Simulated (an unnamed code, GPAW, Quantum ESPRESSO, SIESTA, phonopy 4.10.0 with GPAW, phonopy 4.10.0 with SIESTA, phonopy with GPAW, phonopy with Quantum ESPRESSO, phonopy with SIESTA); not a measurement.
# Na3Be (Pm-3m): frozen phonons in the unit cell, part 2 of 2

Is this structure of Na3Be (Pm-3m) stable at the zone centre, and do the programs agree?

Quantum ESPRESSO 7.5; DFT LDA, scalar-relativistic, plane waves, JTH PAW pseudopotentials (first level; the others are named where they enter).

So far, highest optical zone-centre mode (no LO-TO term) (cm⁻¹): step 5 (from forces to phonons, Quantum ESPRESSO LDA (own cell)) 195.

The structure was built from a prototype and need not be the compound's stable phase.

### Step 8. From forces to phonons, GPAW LDA (own cell)

Level of this step: DFT LDA, scalar-relativistic, plane waves, GPAW PAW setups (phonopy 4.10.0 with GPAW).

Input file phonons.py:

```python
import numpy as np
import phonopy

ph = phonopy.load('phonopy_disp.yaml', produce_fc=False, is_nac=False)
f = np.load('forces.npy')
ph.forces = f - f.mean(axis=1, keepdims=True)
ph.produce_force_constants()
ph.symmetrize_force_constants()
ph.run_qpoints([[0, 0, 0]])
print('THz', np.round(ph.qpoints.frequencies[0], 3))
ph.set_irreps([0, 0, 0], degeneracy_tolerance=0.05)
ph.show_irreps()
```

Command:

```bash
$ python phonons.py
```

Log:

```text
THz [-0.     0.     0.     3.14   3.14   3.14   5.291  5.291  5.291  5.812
  5.812  5.812]

-------------------------------
  Irreducible representations
-------------------------------
q-point: [0. 0. 0.]
Point group: m-3m
Point group at q-point: m-3m

Original rotation matrices:

     1         2         3         4         5         6
 --------  --------  --------  --------  --------  --------
  1  0  0  -1  0  0   0 -1  0   0  1  0  -1  0  0   1  0  0
  0  1  0   0 -1  0   1  0  0  -1  0  0   0 -1  0   0  1  0
  0  0  1   0  0 -1   0  0  1   0  0 -1   0  0  1   0  0 -1

     7         8         9        10        11        12
 --------  --------  --------  --------  --------  --------
  0  1  0   0 -1  0   1  0  0  -1  0  0   0 -1  0   0  1  0
 -1  0  0   1  0  0   0 -1  0   0  1  0  -1  0  0   1  0  0
  0  0  1   0  0 -1   0  0 -1   0  0  1   0  0 -1   0  0  1

    13        14        15        16        17        18
 --------  --------  --------  --------  --------  --------
 -1  0  0   1  0  0   0  1  0   0 -1  0   0  0  1   0  0 -1
  0  1  0   0 -1  0   1  0  0  -1  0  0   1  0  0  -1  0  0
  0  0 -1   0  0  1   0  0 -1   0  0  1   0  1  0   0 -1  0

    19        20        21        22        23        24
 --------  --------  --------  --------  --------  --------
  0  0  1   0  0 -1   0  0  1   0  0 -1   0  0  1   0  0 -1
  0 -1  0   0  1  0  -1  0  0   1  0  0   0  1  0   0 -1  0
  1  0  0  -1  0  0   0 -1  0   0  1  0  -1  0  0   1  0  0

    25        26        27        28        29        30
 --------  --------  --------  --------  --------  --------
  0  0 -1   0  0  1   0  0 -1   0  0  1   0  0 -1   0  0  1
  1  0  0  -1  0  0   0 -1  0   0  1  0  -1  0  0   1  0  0
  0 -1  0   0  1  0  -1  0  0   1  0  0   0  1  0   0 -1  0

    31        32        33        34        35        36
 --------  --------  --------  --------  --------  --------
  0  0 -1   0  0  1   0  1  0   0 -1  0   1  0  0  -1  0  0
[...]
37        38        39        40        41        42
 --------  --------  --------  --------  --------  --------
[...]
43        44        45        46        47        48
 --------  --------  --------  --------  --------  --------
[...]
Transformation matrix:

 1.000  0.000  0.000
 0.000  1.000  0.000
 0.000  0.000  1.000

Rotation matrices after transformation matrix:

     E         i        C4        S4       C4^2       sgh
 --------  --------  --------  --------  --------  --------
[...]
C4        S4       C4^2       sgh       C2        sgd
 --------  --------  --------  --------  --------  --------
[...]
C4^2       sgh       C2        sgd       C3        S6
 --------  --------  --------  --------  --------  --------
[...]
C2        sgd       C3        S6        C4        S4
 --------  --------  --------  --------  --------  --------
[...]
C3        S6        C2        sgd       C3        S6
 --------  --------  --------  --------  --------  --------
[...]
C4        S4        C3        S6        C4        S4
 --------  --------  --------  --------  --------  --------
[...]
0  1  0   0 -1  0   0  0  1   0  0 -1   0  0  1   0  0 -1
  1  0  0  -1  0  0   1  0  0  -1  0  0   0 -1  0   0  1  0

    C3        S6        C2        sgd       C3        S6
 --------  --------  --------  --------  --------  --------
  0 -1  0   0  1  0  -1  0  0   1  0  0   0 -1  0   0  1  0
  0  0  1   0  0 -1   0  0  1   0  0 -1   0  0 -1   0  0  1
 -1  0  0   1  0  0   0  1  0   0 -1  0   1  0  0  -1  0  0

    C2        sgd       C3        S6        C4        S4
 --------  --------  --------  --------  --------  --------
 -1  0  0   1  0  0   0  1  0   0 -1  0   1  0  0  -1  0  0
  0  0 -1   0  0  1   0  0 -1   0  0  1   0  0 -1   0  0  1
  0 -1  0   0  1  0  -1  0  0   1  0  0   0  1  0   0 -1  0

Character table:

  1 (  -0.000): T1u
    ( 3,   0.0) ( 3, 180.0) ( 1,   0.0) ( 1, 180.0) ( 1, 180.0) ( 1,   0.0)
    ( 1,   0.0) ( 1, 180.0) ( 1, 180.0) ( 1,   0.0) ( 1, 180.0) ( 1,   0.0)
    ( 1, 180.0) ( 1,   0.0) ( 1, 180.0) ( 1,   0.0) ( 0,   0.0) ( 0,   0.0)
    ( 1, 180.0) ( 1,   0.0) ( 0,   0.0) ( 0,   0.0) ( 1,   0.0) ( 1, 180.0)
    ( 0,   0.0) ( 0,   0.0) ( 1, 180.0) ( 1,   0.0) ( 0,   0.0) ( 0,   0.0)
    ( 1,   0.0) ( 1, 180.0) ( 0,   0.0) ( 0,   0.0) ( 1,   0.0) ( 1, 180.0)
    ( 0,   0.0) ( 0,   0.0) ( 1, 180.0) ( 1,   0.0) ( 0,   0.0) ( 0,   0.0)
    ( 1, 180.0) ( 1,   0.0) ( 0,   0.0) ( 0,   0.0) ( 1,   0.0) ( 1, 180.0)

  4 (   3.140): T2u
    ( 3,   0.0) ( 3, 180.0) ( 1, 180.0) ( 1,   0.0) ( 1, 180.0) ( 1,   0.0)
    ( 1, 180.0) ( 1,   0.0) ( 1, 180.0) ( 1,   0.0) ( 1,   0.0) ( 1, 180.0)
    ( 1, 180.0) ( 1,   0.0) ( 1,   0.0) ( 1, 180.0) ( 0,   0.0) ( 0,   0.0)
    ( 1,   0.0) ( 1, 180.0) ( 0,   0.0) ( 0,   0.0) ( 1, 180.0) ( 1,   0.0)
    ( 0,   0.0) ( 0,   0.0) ( 1,   0.0) ( 1, 180.0) ( 0,   0.0) ( 0,   0.0)
    ( 1, 180.0) ( 1,   0.0) ( 0,   0.0) ( 0,   0.0) ( 1, 180.0) ( 1,   0.0)
    ( 0,   0.0) ( 0,   0.0) ( 1,   0.0) ( 1, 180.0) ( 0,   0.0) ( 0,   0.0)
    ( 1,   0.0) ( 1, 180.0) ( 0,   0.0) ( 0,   0.0) ( 1, 180.0) ( 1,   0.0)

  7 (   5.291): T1u
[...]
10 (   5.812): T1u
    ( 3,   0.0) ( 3, 180.0) ( 1,   0.0) ( 1, 180.0) ( 1, 180.0) ( 1,   0.0)
    ( 1,   0.0) ( 1, 180.0) ( 1, 180.0) ( 1,   0.0) ( 1, 180.0) ( 1,   0.0)
    ( 1, 180.0) ( 1,   0.0) ( 1, 180.0) ( 1,   0.0) ( 0,   0.0) ( 0,   0.0)
    ( 1, 180.0) ( 1,   0.0) ( 0,   0.0) ( 0,   0.0) ( 1,   0.0) ( 1, 180.0)
    ( 0,   0.0) ( 0,   0.0) ( 1, 180.0) ( 1,   0.0) ( 0,   0.0) ( 0,   0.0)
    ( 1,   0.0) ( 1, 180.0) ( 0,   0.0) ( 0,   0.0) ( 1,   0.0) ( 1, 180.0)
    ( 0,   0.0) ( 0,   0.0) ( 1, 180.0) ( 1,   0.0) ( 0,   0.0) ( 0,   0.0)
    ( 1, 180.0) ( 1,   0.0) ( 0,   0.0) ( 0,   0.0) ( 1,   0.0) ( 1, 180.0)
```

Numbers from this step:

```
highest optical zone-centre mode (no LO-TO term) : 193.9 cm⁻¹
lowest optical zone-centre mode                  : 104.7 cm⁻¹
```

No LO-TO term; unit eigenvectors of the mass-weighted matrix. The modes at Γ (shares of kinetic energy by element, %):

```tsv
mode	frequency (cm⁻¹)	symmetry	Be %	Na %
1	0.0	T1u	12	88
2	0.0	T1u	12	88
3	0.0	T1u	12	88
4	104.7	T2u	0	100
5	104.7	T2u	0	100
6	104.7	T2u	0	100
7	176.5	T1u	79	21
8	176.5	T1u	79	21
9	176.5	T1u	79	21
10	193.9	T1u	10	90
11	193.9	T1u	10	90
12	193.9	T1u	10	90
```

The highest optical mode goes from 195.0 cm⁻¹ in the first level to 193.9 cm⁻¹, in a cell 0.3 % larger.

### Step 9. The two compared: Quantum ESPRESSO LDA JTH PAW 50 (own cell) and GPAW LDA 650 (own cell)

Modes are matched by rank at each shared wavevector, so modes of unlike symmetry can be paired where their order differs.

Numbers from this step:

* root-mean-square difference: 0.99 cm⁻¹
* largest difference: 1.29 cm⁻¹

Mode numbers are those of the first run; the acoustic modes at Γ are left out. Frequencies side by side, by row:

```tsv
q (reciprocal lattice)	mode	Quantum ESPRESSO LDA JTH PAW 50 (own cell) (cm⁻¹)	GPAW LDA 650 (own cell) (cm⁻¹)
0 0 0	4	105	104.7
0 0 0	5	105	104.7
0 0 0	6	105	104.7
0 0 0	7	177.8	176.5
0 0 0	8	177.8	176.5
0 0 0	9	177.8	176.5
0 0 0	10	195	193.9
0 0 0	11	195	193.9
0 0 0	12	195	193.9
```

The largest difference on the solved modes is 1.29 cm⁻¹, 0.66 % of the first level's highest frequency.

### Step 10. Forces on displaced atoms, SIESTA LDA DZP

Strictly confined atomic orbitals (DZP) keep the basis small; forces then carry an error of the basis and a ripple from the real-space grid.

This step: DFT LDA, numerical atomic orbitals (DZP), PseudoDojo norm-conserving pseudopotentials converted to PSML (SIESTA 5.4.2).

Input file forces.py:

```python
import os
import numpy as np
from ase.io import read, write
from ase.units import Rydberg
from ase.calculators.siesta import Siesta
from ase.calculators.siesta.parameters import Species
from glob import glob

def calculator(label):
    return Siesta(label='siesta', directory=label, command='mpirun -n 4 siesta < PREFIX.fdf > PREFIX.out', xc='PW92', basis_set='DZP',
                  energy_shift=0.02 * Rydberg, mesh_cutoff=800 * Rydberg, spin='non-polarized', pseudo_path=os.path.abspath('pseudo'), symlink_pseudos=True,
                  species=[Species(symbol=e, basis_set='DZP', pseudopotential=e + '.psml') for e in ['Be', 'Na']],
                  fdf_arguments={'kgrid.MonkhorstPack': ['10 0 0 0.0', '0 10 0 0.0', '0 0 10 0.0'], 'SCF.DM.Tolerance': 1e-6, 'MaxSCFIterations': 200, 'SCF.MustConverge': True,
                                 'ElectronicTemperature': '0.1 eV', 'SCF.Mixer.Weight': 0.2, 'SCF.Mixer.History': 8, 'Diag.ParallelOverK': True, 'PAO.Polarization.NonPerturbative': True,
                                 'Grid.CellSampling': ['0.5 0.5 0.0', '0.5 0.0 0.5', '0.0 0.5 0.5']})

forces = []
for name in sorted(glob('POSCAR-*')):
    atoms = read(name, format='vasp')
    atoms.calc = calculator(name.replace('POSCAR', 'disp'))
    forces.append(atoms.get_forces())
    print(name, 'energy', round(atoms.get_potential_energy(), 6), 'eV  largest force', round(float(abs(forces[-1]).max()), 5), 'eV/A', flush=True)
np.save('forces.npy', np.array(forces))
```

Input file POSCAR:

```
Be Na
 1.0000000000000000
     4.5695550999999979    0.0000000000000000    0.0000000000000000
     0.0000000000000000    4.5695550999999979    0.0000000000000000
     0.0000000000000000    0.0000000000000000    4.5695550999999979
 Be  Na 
   1   3
Direct
  0.0000000000000000  0.0000000000000000  0.0000000000000000
  0.0000000000000000  0.5000000000000000  0.5000000000000000
  0.5000000000000000  0.0000000000000000  0.5000000000000000
  0.5000000000000000  0.5000000000000000  0.0000000000000000
```

Input file displace.py:

```python
import phonopy
from phonopy.interface.calculator import read_crystal_structure, write_supercells_with_displacements

cell, info = read_crystal_structure('POSCAR', interface_mode='vasp')
ph = phonopy.Phonopy(cell, supercell_matrix=[1, 1, 1], primitive_matrix='P')
ph.generate_displacements(distance=0.03)
write_supercells_with_displacements('vasp', ph.supercell, ph.supercells_with_displacements)
ph.save('phonopy_disp.yaml')
print(len(ph.supercells_with_displacements), 'displaced supercells of', len(ph.supercell), 'atoms')
```

Command:

```bash
$ python displace.py
$ python forces.py
```

Log:

```text
POSCAR-001 energy -4092.427771 eV  largest force 0.03539 eV/A
POSCAR-002 energy -4092.427468 eV  largest force 0.05633 eV/A
```

Worked out from the results:

```
net force left over, by displaced cell : 3.50e-4, 2.00e-4 eV/Å
```

The largest force components lie between 0.035 and 0.056 eV/Å.

### Step 11. From forces to phonons, SIESTA LDA DZP

phonons.py is that of step 8.

Command:

```bash
$ python phonons.py
```

Log:

```text
THz [0.    0.    0.    2.462 2.462 2.462 6.001 6.001 6.001 6.417 6.417 6.417]

-------------------------------
  Irreducible representations
-------------------------------
q-point: [0. 0. 0.]
Point group: m-3m
Point group at q-point: m-3m

Original rotation matrices:

     1         2         3         4         5         6
 --------  --------  --------  --------  --------  --------
  1  0  0  -1  0  0   0 -1  0   0  1  0  -1  0  0   1  0  0
  0  1  0   0 -1  0   1  0  0  -1  0  0   0 -1  0   0  1  0
  0  0  1   0  0 -1   0  0  1   0  0 -1   0  0  1   0  0 -1

     7         8         9        10        11        12
 --------  --------  --------  --------  --------  --------
[...]
13        14        15        16        17        18
 --------  --------  --------  --------  --------  --------
[...]
37        38        39        40        41        42
[...]
43        44        45        46        47        48
[...]
Transformation matrix:

 1.000  0.000  0.000
 0.000  1.000  0.000
 0.000  0.000  1.000

[...]
C4^2       sgh       C2        sgd       C3        S6
[...]
C2        sgd       C3        S6        C4        S4
[...]
C3        S6        C2        sgd       C3        S6
[...]
C4        S4        C3        S6        C4        S4
[...]
C3        S6        C2        sgd       C3        S6
 --------  --------  --------  --------  --------  --------
[...]
C2        sgd       C3        S6        C4        S4
 --------  --------  --------  --------  --------  --------
[...]
0  0 -1   0  0  1   0  0 -1   0  0  1   0  0 -1   0  0  1
  0 -1  0   0  1  0  -1  0  0   1  0  0   0  1  0   0 -1  0

Character table:

  1 (  -0.000): T1u
    ( 3,   0.0) ( 3, 180.0) ( 1,   0.0) ( 1, 180.0) ( 1, 180.0) ( 1,   0.0)
    ( 1,   0.0) ( 1, 180.0) ( 1, 180.0) ( 1,   0.0) ( 1, 180.0) ( 1,   0.0)
    ( 1, 180.0) ( 1,   0.0) ( 1, 180.0) ( 1,   0.0) ( 0,   0.0) ( 0,   0.0)
[...]
4 (   2.462): T2u
[...]
7 (   6.001): T1u
[...]
10 (   6.417): T1u
[...]
( 0,   0.0) ( 0,   0.0) ( 1, 180.0) ( 1,   0.0) ( 0,   0.0) ( 0,   0.0)
    ( 1, 180.0) ( 1,   0.0) ( 0,   0.0) ( 0,   0.0) ( 1,   0.0) ( 1, 180.0)
```

Numbers from this step:

| Item | Value |
| --- | --- |
| highest optical zone-centre mode (no LO-TO term) | 214.0 cm⁻¹ |
| lowest optical zone-centre mode | 82.11 cm⁻¹ |

No LO-TO term; unit eigenvectors of the mass-weighted matrix. Modes at Γ, with each element's share of the kinetic energy:

```tsv
mode	frequency (cm⁻¹)	symmetry	Be %	Na %
1	0.0	T1u	12	88
2	0.0	T1u	12	88
3	0.0	T1u	12	88
4	82.1	T2u	0	100
5	82.1	T2u	0	100
6	82.1	T2u	0	100
7	200.2	T1u	83	17
8	200.2	T1u	83	17
9	200.2	T1u	83	17
10	214.0	T1u	6	94
11	214.0	T1u	6	94
12	214.0	T1u	6	94
```

Displacements in mode 5 (82.1 cm⁻¹), the largest set to 1:
```
Be1  0.00  0.00  0.00
Na2  0.00 -0.15  0.38
Na3 -1.00  0.00 -0.38
Na4  1.00  0.15  0.00
```

Displacements in mode 7 (200.2 cm⁻¹), the largest set to 1:
```
Be1  0.18 -0.16  1.00
Na2 -0.05  0.01 -0.06
Na3 -0.01  0.04 -0.06
Na4 -0.01  0.01 -0.28
```

The highest optical mode goes from 195 cm⁻¹ in the first level to 214 cm⁻¹ in the same cell.

### Step 12. The two compared: Quantum ESPRESSO LDA JTH PAW 50 (own cell) and SIESTA LDA DZP

Numbers from this step:

```
root-mean-square difference : 21.52 cm⁻¹
largest difference          : 22.87 cm⁻¹
```

Optical modes, paired by symmetry label. Frequencies side by side, by row:

```tsv
q (reciprocal lattice)	mode	Quantum ESPRESSO LDA JTH PAW 50 (own cell) (cm⁻¹)	SIESTA LDA DZP (cm⁻¹)
0 0 0	4	105	82.11
0 0 0	5	105	82.11
0 0 0	6	105	82.11
0 0 0	7	177.8	200.2
0 0 0	8	177.8	200.2
0 0 0	9	177.8	200.2
0 0 0	10	195	214
0 0 0	11	195	214
0 0 0	12	195	214
```

The largest difference on the solved modes is 22.9 cm⁻¹, 12 % of the first level's highest frequency, on a mode that goes from 105 to 82 cm⁻¹. With one functional a miss of this size is no scatter between programs: it points to the atomic-orbital basis or the pseudopotentials of the second run.

### Step 13. All levels side by side

Results are set side by side.

Optical modes at the zone centre, no LO-TO term. Levels:

```tsv
level	volume (Å³/atom)	highest (cm⁻¹)	median (cm⁻¹)	lowest optical (cm⁻¹)	imaginary modes
Quantum ESPRESSO LDA JTH PAW 50 (own cell)	23.85	195	177.8	105	0
GPAW LDA 650 (own cell)	23.94	193.9	176.5	104.7	0
SIESTA LDA DZP	23.85	214	200.2	82.1	0
SIESTA LDA DZP	23.85	214	200.2	82.1	0
```

The highest mode spans 193.9 to 214.0 cm⁻¹ over the rows.

### Step 14. Results

| Quantity | Value |
| --- | --- |
| space group after relaxation | Pm-3m |
| highest and lowest optical mode, Quantum ESPRESSO LDA JTH PAW 50 (own cell) | 195 and 105 cm⁻¹ |
| highest and lowest optical mode, GPAW LDA 650 (own cell) | 194 and 105 cm⁻¹ |
| highest and lowest optical mode, SIESTA LDA DZP | 214 and 82 cm⁻¹ |
| highest and lowest optical mode, SIESTA LDA DZP | 214 and 82 cm⁻¹ |
| highest optical zone-centre mode (no LO-TO term) (first level) | 195.0 cm⁻¹ |

With Quantum ESPRESSO LDA the optical modes of Na3Be at the zone centre run from 105 to 195 cm⁻¹, so it is stable at Γ. In the first level's cell, SIESTA LDA DZP misses Quantum ESPRESSO LDA JTH PAW 50 by 11 % of its highest frequency (root mean square). Each in its own relaxed cell, GPAW LDA 650 misses Quantum ESPRESSO LDA JTH PAW 50 by 0.51 % of its highest frequency (root mean square). GPAW LDA 650 (own cell) and SIESTA LDA DZP stand 11 % apart by the same measure. Where modes are paired by rank, a crossing of modes can hide larger changes than these shares show. No row of the table has an imaginary mode at the zone centre; other wavevectors were not solved. These are harmonic frequencies at zero temperature: anharmonic shifts and linewidths and thermal expansion are left out. In a metal the frequencies hang on the k mesh and the smearing, most of all near Kohn anomalies. The runs are without spin polarisation, although the cell has an odd electron count or an open d or f shell, so a magnetic state was not tested. The unnamed code's run uses PAW files made for PBE under another functional. The structure is a hypothetical one, built on a prototype. The electrons are smeared by 0.1 eV in the forces, which acts like an electron temperature; in a metal or semimetal, modes can move by several per cent with it and with the k mesh.

[Host names and launcher messages were left out of these logs when they were recorded.]

[Logs are printed without paths, hosts, clocks, repeated set-up lines and the standing remarks that a program may print on its own settings, such as how far it seeks lower states.]

[Hosts, paths, dates, database ids (printed as entryN), source tags and the programs' standing remarks are cut or masked in the printed files.]
